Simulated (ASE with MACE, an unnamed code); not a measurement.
# Ti in place of W at several sites of Σ17 (530)[001] symmetric tilt boundary in Ta with 14 % W, 2 of 10 solute atoms at the boundaries (72 atoms): runs compared

Aim: make Ti in place of W at several sites of Σ17 (530)[001] symmetric tilt boundary in Ta with 14 % W, 2 of 10 solute atoms at the boundaries (72 atoms), relax each, and compare their energies.

Computed with the unnamed code: Kohn-Sham DFT, PBE, PAW (set soft_2), plane waves.

## Step 1: The cell as built

The cell holds 72 atoms: 62 Ta and 10 W. Cell: a = 6.603 Å, b = 9.766 Å, c = 21.009 Å, α = 90.0°, β = 90.0°, γ = 99.7°. It derives from Ta and W. Two grains of Ta, mirror images, two boundaries a cell, the joint chosen and relaxed with the MACE-MP-0b2 potential; the cell scaled by Vegard's rule for 10 W among 72 atoms, 2 of them put at random on the 24 sites nearest the other grain and the rest on the 24 sites farthest from it; atoms relaxed with that potential at fixed cell. Lattice constants are starting values near those of PBE. Regions: lower grain, 36 atoms (32 Ta and 4 W); upper grain, 36 atoms (30 Ta and 6 W).

What the set-up can't give: No spin–orbit coupling is included, so levels derived from the heavy atoms are approximate.

## Step 2: The reference run

The reference is a single point at the end of the relaxation.

Every defect cell starts from the geometry of this run and is relaxed in the fixed cell.

Its input, with most atom lines left out:

```yaml
crystal:
  lattice:
    - [6.60282, 0.0, 0.0]
    - [-1.6507, 9.62518, 0.0]
    - [0.0, 0.0, 21.00894]
  atoms:
    - { symbol: Ta, position: [0.14911, 0.79169, 0.00408] }
    - { symbol: Ta, position: [0.35684, 0.54964, 0.01437] }
    - { symbol: Ta, position: [0.09138, 0.31465, 0.05356] }
    - { symbol: Ta, position: [0.29005, 0.07673, 0.06941] }
    - { symbol: Ta, position: [0.45084, 0.84025, 0.1078] }
    - { symbol: Ta, position: [0.1391, 0.60055, 0.12859] }
    - { symbol: Ta, position: [0.34261, 0.36366, 0.15979] }
    [... atom lines 8 to 72 left out ...]
kpoints:
  mp_grid: { grid: [2, 2, 1] }
hamiltonian:
  xc: pbe
scf:
  occupations: { method: fermi_dirac, width: 0.1 }
output:
  forces: true
  stress: true
  populations: true
  dos:
    method: { smearing: { sigma: 0.08 } }
    de: 0.1
    projected:
      site_lists:
        Ta: [Ta]
        W: [W]
        lower_grain: [0, 1, 2, 3, 4, 5, 6, 7, 8, 9, 10, 11, 12, 13, 14, 15, 16, 17, 36, 37, 38, 39, 40, 41, 42, 43, 44, 45, 46, 47, 48, 49, 50, 51, 52, 53]
        upper_grain: [18, 19, 20, 21, 22, 23, 24, 25, 26, 27, 28, 29, 30, 31, 32, 33, 34, 35, 54, 55, 56, 57, 58, 59, 60, 61, 62, 63, 64, 65, 66, 67, 68, 69, 70, 71]
  eigenvalues: true
  write_density: true
  write_potential: true
  volumetric_format: npy
```

```
free energy per atom   : -9994.9882 eV/atom
r.m.s. force component : 0.00805 eV/Å
pressure               : -3.002 GPa
```

119 levels are partly filled, by over 2 % (on the run's k-points), as in a metal.

## Step 3: The runs

Each row is one run, on 1 × NVIDIA H100 80GB HBM3 with 6 threads of AMD EPYC 7R13 (Zen 3), shared host. The free energy is the program's total, comparable only between runs with the same functional, potentials and atoms.

| run | atoms | outcome | ionic steps, all passes | free energy (eV) | time | host memory (GiB) | planned on the GPU (GiB) |
| --- | --- | --- | --- | --- | --- | --- | --- |
| Single point at the start | 72 | converged | - | -719637.364 | 4 s | 1.4 | 18 |
| Relaxation | 72 | converged | 7 | -719639.153 | 18 s | 1.4 | 18 |
| Single point at the relaxed geometry | 72 | converged | - | -719639.153 | 7 s | 2.5 | 20 |
| Ti on a site of W, site W56 | 72 | converged | 4 | -711754.342 | 12 s | 1.6 | 20 |
| Ti on a site of W, site W27 | 72 | converged | 4 | -711753.836 | 12 s | 1.6 | 20 |
| Ti on a site of W, site W13 | 72 | converged | 13 | -711754.073 | 36 s | 1.6 | 20 |
| Ti on a site of W, site W24 | 72 | converged | 5 | -711754.039 | 14 s | 1.6 | 20 |
| Ti on a site of W, site W44 | 72 | converged | 4 | -711753.873 | 11 s | 1.6 | 20 |
| Ti on a site of W, site W38 | 72 | converged | 5 | -711754.227 | 14 s | 1.6 | 20 |
| Ti on a site of W, site W29 | 72 | converged | 4 | -711753.880 | 12 s | 1.6 | 20 |
| Ti on a site of W, site W67 | 72 | converged | 4 | -711753.892 | 11 s | 1.6 | 20 |

Local excerpt of 12 atoms (numbers count through the whole input) about site W56, the cheapest one, after relaxation; x, y, z are measured from there.

| atom | x | y | z | distance (Å) | bonds |
| --- | --- | --- | --- | --- | --- |
| Ti56 | -0.05 | 0.01 | 0.10 | 0.11 | 15 |
| Ta57 | -1.19 | -2.36 | -0.75 | 2.74 | 13 |
| W60 | -1.46 | 0.38 | -2.29 | 2.75 | 14 |
| Ta19 | 1.46 | 2.35 | 0.35 | 2.79 | 12 |
| Ta1 | 0.75 | -2.37 | 1.52 | 2.92 | 12 |
| W24 | 1.85 | 0.39 | -2.27 | 2.95 | 14 |
| Ta55 | -1.80 | 2.40 | 0.32 | 3.02 | 12 |
| Ta4 | 1.24 | 0.41 | 2.93 | 3.21 | 14 |
| Ta59 | 0.18 | 2.61 | -1.93 | 3.25 | 13 |
| Ta20 | 3.27 | 0.03 | 0.08 | 3.27 | 14 |
| Ta21 | 2.12 | -2.40 | -0.72 | 3.28 | 13 |
| Ta20 | -3.33 | 0.03 | 0.08 | 3.33 | 14 |

The column of bonds counts only the pairs Ta-Ta within 3.72 Å, Ta-W within 3.72 Å, Ta-Ti within 3.72 Å, W-W within 3.72 Å, W-Ti within 3.72 Å; other neighbours, such as metal atoms beside each other in a compound, aren't counted, and periodic images can show an atom twice.

## Step 4: The sites compared

All these cells hold the same atoms, so their energies can be compared with no chemical potential.

| site | neighbours | mean distance (Å) | atoms within 6 Å | region | distance to the other part (Å; 6 means 6 or more) | energy over the best site (eV) | before relaxation (eV) | gain on relaxing (eV) |
| --- | --- | --- | --- | --- | --- | --- | --- | --- |
| W56 | Ta4W2 | 2.84 | 52 | upper grain | 2.9 | 0.00 | 0.00 | 0.06 |
| W38 | Ta8 | 2.90 | 55 | lower grain | 2.9 | 0.11 | 0.17 | 0.12 |
| W13 | Ta8 | 2.85 | 55 | lower grain | 4.8 | 0.27 | 0.41 | 0.21 |
| W24 | Ta7W | 2.83 | 55 | upper grain | 4.8 | 0.30 | 0.35 | 0.11 |
| W67 | Ta7W | 2.86 | 56 | upper grain | 5.1 | 0.45 | 0.47 | 0.08 |
| W29 | Ta8 | 2.86 | 57 | upper grain | 5.3 | 0.46 | 0.48 | 0.08 |
| W44 | Ta8 | 2.86 | 56 | lower grain | 5.3 | 0.47 | 0.50 | 0.10 |
| W27 | Ta7W | 2.82 | 56 | upper grain | 6.0 | 0.51 | 0.52 | 0.07 |

## Step 5: Outcome

The cheapest site is W56 (6 neighbours, Ta4W2, in the upper grain); the dearest, W27 (8 neighbours, Ta7W, in the upper grain), costs 0.51 eV more. Over 8 sites the energy rises with the distance to the other part (correlation +0.95). Sites with the same first shell differ by up to 0.35 eV, from their geometry, farther neighbours or both. Relaxation gains 0.061 to 0.21 eV and leaves the best site the same.

Caveats: Defects are neutral and interact with their images. Only 8 of the 10 W sites were tried; unless symmetry makes the others alike to these, a cheaper one may exist. The stress is far from hydrostatic: its diagonal is -5.4, -2.1, -1.6 GPa, compression counted positive. The host structure and its lattice constant were typed by rule, without a check against the phase diagram. The pressure of -3.0 GPa means that a free cell would contract at this level.

The DFT runs together took 2.5 min of wall time.

[Logs are printed without paths, hosts, clocks, repeated set-up lines and the standing remarks that a program may print on its own settings, such as how far it seeks lower states.]

[Hosts, paths, dates, database ids (printed as entryN), source tags and the programs' standing remarks are cut or masked in the printed files.]
